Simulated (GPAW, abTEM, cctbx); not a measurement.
## RbCdF3: the scripts behind a bonding study

Short scripts, each with its output. The structure was built from the perovskite structure type, with a starting volume within about 10 % of a database entry's, and then relaxed; it need not be the stable form.

## 1. Relax the structure

```text
cell
1.0
     4.629118967    0.000000000    0.000000000
     0.000000000    4.629118967    0.000000000
     0.000000000    0.000000000    4.629118967
Rb Cd F
1 1 3
Direct
0.000000000 0.000000000 0.000000000
0.500000000 0.500000000 0.500000000
0.000000000 0.500000000 0.500000000
0.500000000 0.000000000 0.500000000
0.500000000 0.500000000 0.000000000
```

```python
from ase.constraints import FixSymmetry
from ase.filters import FrechetCellFilter
from ase.io import read, write
from ase.optimize import BFGS
from ase.parallel import parprint
from gpaw import GPAW, PW, FermiDirac

atoms = read("start.vasp")
atoms.set_constraint(FixSymmetry(atoms))
atoms.calc = GPAW(mode=PW(900), xc="PBE", kpts={"size": (3, 3, 3), "gamma": True},
                 occupations=FermiDirac(0.05), maxiter=120, symmetry={"tolerance": 1e-5}, txt="relax.txt")
BFGS(FrechetCellFilter(atoms), maxstep=0.15).run(fmax=0.03, steps=40)
parprint("cell  %.4f %.4f %.4f  %.2f %.2f %.2f" % tuple(atoms.cell.cellpar()))
parprint("volume %.3f A^3, largest force %.3f eV/A, largest stress %.2f GPa" % (atoms.get_volume(), abs(atoms.get_forces()).max(), 160.218 * abs(atoms.get_stress()).max()))
atoms.set_constraint()
write("relaxed.vasp", atoms, direct=True)
```

```console
$ OMP_NUM_THREADS=1 mpirun -n 4 gpaw python run.py > gpaw.log
```

```text
      Step        Energy          fmax
BFGS:    0      -19.405876        0.604305
BFGS:    1      -19.420985        0.579222
BFGS:    2      -19.524025        0.084947
BFGS:    3      -19.517464        0.013634
cell  4.4615 4.4615 4.4615  90.00 90.00 90.00
volume 88.806 A^3, largest force 0.000 eV/A, largest stress 0.12 GPa
```

Time: 25 s on 4 cores of AMD EPYC 7B13 (Zen 3) (shared host), peak memory 1 GiB.

## 2. Build the all-electron density and subtract free atoms

```text
cell
1.0
     4.461496050    0.000000000    0.000000000
     0.000000000    4.461496050    0.000000000
     0.000000000    0.000000000    4.461496050
Cd Rb F
1 1 3
Direct
0.500000000 0.500000000 0.500000000
0.000000000 0.000000000 0.000000000
0.000000000 0.500000000 0.500000000
0.500000000 0.000000000 0.500000000
0.500000000 0.500000000 0.000000000
```

```python
import numpy as np
from ase.io import read
from ase.units import Bohr
from gpaw import GPAW, PW, FermiDirac
from gpaw.calculator import GPAW as OldGPAW
from gpaw.mpi import serial_comm, world
from scipy.special import erfc
from scipy.spatial import cKDTree

atoms = read("cell.vasp")
atoms.calc = GPAW(mode=PW(550), xc="PBE", kpts={"size": (4, 4, 4), "gamma": True},
                 occupations=FermiDirac(0.05), maxiter=120, symmetry={"tolerance": 1e-5}, txt="scf.txt")
atoms.get_potential_energy()
rho = atoms.calc.get_all_electron_density(gridrefinement=2)
moments = atoms.get_magnetic_moments() if atoms.calc.get_number_of_spins() == 2 else np.zeros(len(atoms))
total = atoms.get_magnetic_moment() if moments.any() else 0.0
if world.rank == 0:
    free = OldGPAW(mode=PW(550), xc="PBE", txt=None, communicator=serial_comm)
    neutral = atoms.copy()
    neutral.set_initial_magnetic_moments(None)
    free.initialize(neutral)
    free.set_positions(neutral)
    drho = rho - free.get_all_electron_density(gridrefinement=2)
    # GPAW starts from confined atoms: exchange their smooth part for that of the datasets' free atoms
    h = np.stack(np.meshgrid(*[np.fft.fftfreq(n, 1 / n) for n in drho.shape], indexing="ij"), -1)
    gabs = np.linalg.norm(h @ atoms.cell.reciprocal(), axis=-1)
    tails = np.fft.fftn(free.get_pseudo_density(gridrefinement=2))
    g, form, v0 = np.linspace(0, gabs.max(), 1500), {}, 0
    for e in set(atoms.symbols):
        idx = atoms.symbols.search(e)
        d = free.setups[idx[0]].data
        r, w = d.rgd.r_g * Bohr, d.rgd.r_g**2 * d.rgd.dr_g
        j0 = np.sinc(2 * g[:, None] * r)
        smooth = sum(f * p**2 for f, p in zip(d.f_j, d.phit_jg)) + np.sqrt(4 * np.pi) * d.nct_g
        full = sum(f * p**2 for f, p in zip(d.f_j, d.phi_jg)) + np.sqrt(4 * np.pi) * d.nc_g
        phase = sum(np.exp(-2j * np.pi * h @ s) for s in atoms.get_scaled_positions()[idx])
        tails -= np.interp(gabs, g, j0 @ (smooth * w)) * phase * drho.size / atoms.get_volume()
        form[e] = j0 @ (full * w)
        v0 += 2 * np.pi / 3 * 14.3996 * (full * w * r**2).sum() * len(idx)  # V A^3
    tails *= 0.5 * erfc((gabs - 1.8) / 0.25)  # the tails differ at long wavelengths alone
    drho += np.fft.ifftn(tails).real  # crystal minus superposed spherical free atoms
    np.save("drho.npy", drho)
    dv = atoms.get_volume() / drho.size
    print("grid", drho.shape, " electrons %.3f" % (rho.sum() * dv), " moved by bonding %.3f e" % (abs(drho).sum() * dv / 2))
    pts = np.indices(drho.shape).reshape(3, -1).T / drho.shape @ atoms.cell
    shifts = (np.indices((3, 3, 3)).reshape(3, -1).T - 1) @ atoms.cell
    images = (atoms.positions[None] + shifts[:, None]).reshape(-1, 3)
    dist, idx = cKDTree(images).query(pts, k=4)
    out = drho.ravel()[dist[:, 0] > 0.5]
    print("deformation density beyond 0.5 A of the nuclei: max %.3f, min %.3f e/A^3" % (out.max(), out.min()))
    tie = dist < dist[:, :1] + 1e-4
    q = -np.bincount((idx % len(atoms))[tie], (drho.ravel()[:, None] / tie.sum(1, keepdims=True) * tie)[tie], len(atoms)) * dv
    print("atom        x       y       z   Voronoi charge  moment")
    for a, s, c, m in zip(atoms, atoms.get_scaled_positions(), q, moments):
        print("%-2s%-3d %7.4f %7.4f %7.4f %10.3f %10.2f" % (a.symbol, a.index + 1, *s, c, m))
    np.savez("free.npz", g=g, **form)
    print("mean inner potential of superposed free atoms %.3f V" % (v0 / atoms.get_volume()))
    print("total magnetic moment %.3f muB" % total)
```

```console
$ OMP_NUM_THREADS=1 mpirun -n 4 gpaw python run.py > gpaw.log
```

```text
grid (50, 50, 50)  electrons 112.000  moved by bonding 1.185 e
deformation density beyond 0.5 A of the nuclei: max 0.195, min -0.096 e/A^3
atom        x       y       z   Voronoi charge  moment
Cd1    0.5000  0.5000  0.5000      0.480       0.00
Rb2    0.0000  0.0000  0.0000      0.181       0.00
F 3    0.0000  0.5000  0.5000     -0.220       0.00
F 4    0.5000  0.0000  0.5000     -0.220       0.00
F 5    0.5000  0.5000  0.0000     -0.220       0.00
mean inner potential of superposed free atoms 13.907 V
total magnetic moment 0.000 muB
```

Time: 9.7 s.

## 3. Fourier-transform the difference

```python
from cctbx import adptbx, crystal, miller, xray
from cctbx.eltbx import tiny_pse
import numpy as np

cs = crystal.symmetry(unit_cell=(4.4615, 4.4615, 4.4615, 90, 90, 90), space_group_symbol='Hall: -P 4 2 3')  # Pm-3m
atoms = [  # label, site, U (iso, or U11 U22 U33 U12 U13 U23 in A^2), occupancy
    ("Cd1", (0.5, 0.5, 0.5), 0.0000, 1),
    ("Rb1", (0, 0, 0), 0.0000, 1),
    ("F1", (0, 0.5, 0.5), 0.0000, 1),
]
xs = xray.structure(crystal_symmetry=cs)
for label, site, u, occ in atoms:
    u = adptbx.u_cif_as_u_star(cs.unit_cell(), u) if isinstance(u, tuple) else u
    xs.add_scatterer(xray.scatterer(label, site=site, u=u, occupancy=occ))
xs.scattering_type_registry(table="wk1995")
drho = np.load("drho.npy")
T = np.array([[1, 0, 0], [0, 1, 0], [0, 0, 1]])  # conventional axes in terms of the primitive ones
dF = np.fft.ifftn(drho) * 88.80584  # electrons a conventional cell, indexed by primitive hkl
ms = miller.build_set(cs, anomalous_flag=False, d_min=0.9).sort("resolution")
iam = ms.structure_factors_from_scatterers(xs, algorithm="direct").f_calc()
p1 = xs.expand_to_p1()
z = np.array([tiny_pse.table(sc.scattering_type).atomic_number() for sc in p1.scatterers()])
x = np.array(p1.sites_frac())
free = np.load("free.npz")
print("static structure factors of the conventional cell: F in electrons, V (Mott-Bethe) in volts")
print("   h  k  l      d  |F| table  |F| free   |F| DFT   change   |V| free  |V| DFT  change %")
for h, d, table in list(zip(ms.indices(), ms.d_spacings().data(), iam.data()))[:16]:
    df = dF[tuple(np.rint(np.linalg.solve(T, h)).astype(int))]
    phase = np.exp(2j * np.pi * x @ h)
    f = sum(np.interp(1 / d, free["g"], free[sc.scattering_type]) * p for sc, p in zip(p1.scatterers(), phase))
    fz = (z * phase).sum()
    c = 14.3996 * d * d / (np.pi * cs.unit_cell().volume())
    v0, v1 = abs(fz - f) * c, abs(fz - f - df) * c
    print("%4d%3d%3d %7.4f %9.3f %9.3f %9.3f %8.3f %9.3f %8.3f %8s" % (h + (d, abs(table), abs(f), abs(f + df), abs(f + df) - abs(f), v0, v1, "%.1f" % (100 * (v1 / v0 - 1)) if v0 > 0.02 else "-")))
```

```console
$ python run.py
```

```text
static structure factors of the conventional cell: F in electrons, V (Mott-Bethe) in volts
   h  k  l      d  |F| table  |F| free   |F| DFT   change   |V| free  |V| DFT  change %
   0  1  0  4.4615    18.889    18.868    18.897    0.030     1.163    1.133     -2.6
   0  1  1  3.1548    65.289    65.329    64.951   -0.378     5.481    5.676      3.5
   1  1  1  2.5758    10.789    10.696    11.404    0.708     1.816    1.574    -13.4
   0  2  0  2.2307    84.644    84.468    85.112    0.644     7.071    6.906     -2.3
   0  2  1  1.9952    14.690    14.584    14.836    0.252     1.113    1.061     -4.7
   1  2  1  1.8214    55.317    55.301    55.366    0.065     3.544    3.533     -0.3
   0  2  2  1.5774    71.324    71.223    71.423    0.199     5.237    5.211     -0.5
   1  2  2  1.4872    12.051    12.004    12.129    0.125     0.913    0.898     -1.6
   0  3  0  1.4872    12.051    12.004    12.131    0.127     0.913    0.898     -1.6
   0  3  1  1.4109    49.517    49.500    49.576    0.076     2.723    2.715     -0.3
   1  3  1  1.3452     5.287     5.276     5.185   -0.091     1.002    1.010      0.8
   2  2  2  1.2879    62.918    62.895    62.929    0.034     4.204    4.201     -0.1
   0  3  2  1.2374    10.197    10.216    10.253    0.037     0.773    0.770     -0.4
   1  3  2  1.1924    45.518    45.509    45.549    0.039     2.237    2.235     -0.1
   0  4  0  1.1154    57.053    57.084    57.088    0.003     3.526    3.526     -0.0
   2  3  2  1.0821     8.914     8.982     8.974   -0.008     0.666    0.666      0.1
```

Time: 0.43 s on 1 core of AMD EPYC 7B13 (Zen 3) (shared host), peak memory 0.08 GiB.

## 4. Rock the beam across one reflection

```python
import abtem
import numpy as np
from ase.build import make_supercell
from ase.io import read

abtem.config.set({"dask.lazy": False, "fft": "fftw", "diagnostics.progress_bar": False})
M = [[0, 1, 0], [-1, 0, 0], [0, 0, 1]]  # rows: x, y and beam direction in the primitive cell's axes
unit = make_supercell(read("cell.vasp"), M)
unit.set_cell(list(unit.cell.lengths()) + [90, 90, 90], scale_atoms=True)
unit.positions[:, 2] += 1.1154  # keeps atomic planes off the slice boundaries
unit.wrap()
slab = unit * (1, 1, 200)
print(slab.get_chemical_formula(), "| box %.2f x %.2f x %.2f A" % tuple(slab.cell.lengths()))

# change of the potential by bonding, from the DFT deformation density (Poisson's equation term by term)
drho = np.load("drho.npy")
prim = read("cell.vasp")
h = np.stack(np.meshgrid(*[np.fft.fftfreq(n, 1 / n) for n in drho.shape], indexing="ij"), -1).reshape(-1, 3).astype(int)
g2 = ((h @ prim.cell.reciprocal()) ** 2).sum(1)
keep = (g2 > 0) & (g2 < 2.5**2)
shape = (100, 100, 26)
vg = np.zeros(shape, complex)
hm = h[keep] @ np.array(M).T
move = np.exp(-2j * np.pi * hm[:, 2] * (1.1154 / unit.cell[2, 2] - 0.5 / shape[2]))  # the same shift, sampled at mid-points
vg[tuple(hm.T % np.array(shape)[:, None])] = -14.3996 / np.pi * (np.fft.fftn(drho).ravel() / drho.size)[keep] / g2[keep] * move
dV = np.fft.ifftn(vg).real * vg.size
dV = dV.reshape(100, 100, 2, 13).mean(3) * unit.cell[2, 2] / 2  # V A, projected in each slice
dV = np.tile(dV.transpose(2, 0, 1), (200, 1, 1))


def build(atoms):
    p = abtem.Potential(atoms, gpts=(100, 100), slice_thickness=[slab.cell[2, 2] / 400] * 400,
                        parametrization="lobato", projection="infinite", exit_planes=100).build()
    p.array[:] += BONDING * dV
    return p


def potentials():
    yield build(slab)  # atoms at rest


for label, BONDING in (("IAM", 0.0), ("DFT", 1.0)):
    print("=====", label)
    potential = build(slab)
    print("grid", potential.gpts, "slices", potential.num_slices)
    thickness = potential.exit_thicknesses
    h = np.array(M) @ np.linalg.solve(np.array([[1, 0, 0], [0, 1, 0], [0, 0, 1]]), [1, 0, 0])
    ix, iy = round(h[0]) * 1, round(h[1]) * 1
    gxy = h[:2] / unit.cell.lengths()[:2]
    along = gxy / np.hypot(*gxy)
    across = np.array([-along[1], along[0]])
    bragg = 500 * abtem.PlaneWave(energy=200000).wavelength * np.hypot(*gxy)
    print("Bragg angle %.3f mrad; beam tilted 46 mrad off the zone axis across the row" % bragg)
    print("dark-field intensity of 1 0 0 against tilt along the row, in Bragg angles")
    print("  t (A)" + "".join("%8.2f" % s for s in [0.2, 0.4, 0.6, 0.8, 1.0, 1.2, 1.4, 1.6, 1.8, 2.0, 2.2, 2.4, 2.6]))
    rows = []
    row = [(n * ix, n * iy) for n in range(-8, 9)]
    for s in [0.2, 0.4, 0.6, 0.8, 1.0, 1.2, 1.4, 1.6, 1.8, 2.0, 2.2, 2.4, 2.6]:
        tilt = -s * bragg * along + 46 * across
        dp = abtem.PlaneWave(energy=200000, tilt=tuple(tilt)).multislice(potential).diffraction_patterns(max_angle="valid").array
        rows.append(dp[:, dp.shape[1] // 2 + ix, dp.shape[2] // 2 + iy])
        if s == 1.0:
            cx, cy = dp.shape[1] // 2, dp.shape[2] // 2
            share = sum(dp[:, cx + i, cy + j] for i, j in row if abs(i) < cx and abs(j) < cy) / dp.sum(axis=(1, 2))
            total = dp.sum(axis=(1, 2))
    for t, a in list(zip(thickness, np.array(rows).T))[1:]:
        print("%7.1f" % t + "".join("%8.4f" % v for v in a))
    print("at the Bragg tilt, share in the row:", share[1:].round(3).tolist(), "total:", total[1:].round(3).tolist())
```

```console
$ python run.py
```

```text
Cd200F600Rb200 | box 4.46 x 4.46 x 892.30 A
===== IAM
grid (100, 100) slices 400
Bragg angle 2.811 mrad; beam tilted 46 mrad off the zone axis across the row
dark-field intensity of 1 0 0 against tilt along the row, in Bragg angles
  t (A)    0.20    0.40    0.60    0.80    1.00    1.20    1.40    1.60    1.80    2.00    2.20    2.40    2.60
  223.1  0.0375  0.0394  0.0388  0.0372  0.0366  0.0367  0.0378  0.0382  0.0364  0.0326  0.0279  0.0223  0.0163
  446.1  0.0944  0.1009  0.0933  0.0642  0.0482  0.0611  0.0897  0.0987  0.0930  0.0770  0.0593  0.0379  0.0191
  669.2  0.1558  0.0809  0.0747  0.0595  0.0420  0.0564  0.0726  0.0757  0.1517  0.1651  0.0835  0.0412  0.0522
  892.3  0.1245  0.0301  0.1283  0.0850  0.0370  0.0831  0.1267  0.0270  0.1223  0.1714  0.0839  0.0162  0.0291
at the Bragg tilt, share in the row: [0.6549999713897705, 0.34299999475479126, 0.35600000619888306, 0.3199999928474426] total: [0.9919999837875366, 0.9860000014305115, 0.9700000286102295, 0.9559999704360962]
===== DFT
grid (100, 100) slices 400
Bragg angle 2.811 mrad; beam tilted 46 mrad off the zone axis across the row
dark-field intensity of 1 0 0 against tilt along the row, in Bragg angles
  t (A)    0.20    0.40    0.60    0.80    1.00    1.20    1.40    1.60    1.80    2.00    2.20    2.40    2.60
  223.1  0.0356  0.0373  0.0366  0.0351  0.0344  0.0345  0.0356  0.0361  0.0344  0.0310  0.0265  0.0212  0.0156
  446.1  0.0907  0.0994  0.0935  0.0645  0.0483  0.0616  0.0900  0.0972  0.0893  0.0724  0.0560  0.0360  0.0177
  669.2  0.1510  0.0765  0.0763  0.0595  0.0357  0.0564  0.0741  0.0710  0.1464  0.1594  0.0799  0.0386  0.0528
  892.3  0.1188  0.0298  0.1251  0.0915  0.0301  0.0900  0.1236  0.0266  0.1163  0.1631  0.0794  0.0173  0.0292
at the Bragg tilt, share in the row: [0.6570000052452087, 0.3449999988079071, 0.3409999907016754, 0.29499998688697815] total: [0.9919999837875366, 0.9860000014305115, 0.9710000157356262, 0.9570000171661377]
```

Time: 14 s.

[Outputs are excerpts: Python notices, other lines and further rows are left out; steps that failed or that the build refused (PBEsol, TPSS) are not shown.]

[Logs are printed without paths, hosts, clocks, repeated set-up lines and the standing remarks that a program may print on its own settings, such as how far it seeks lower states.]
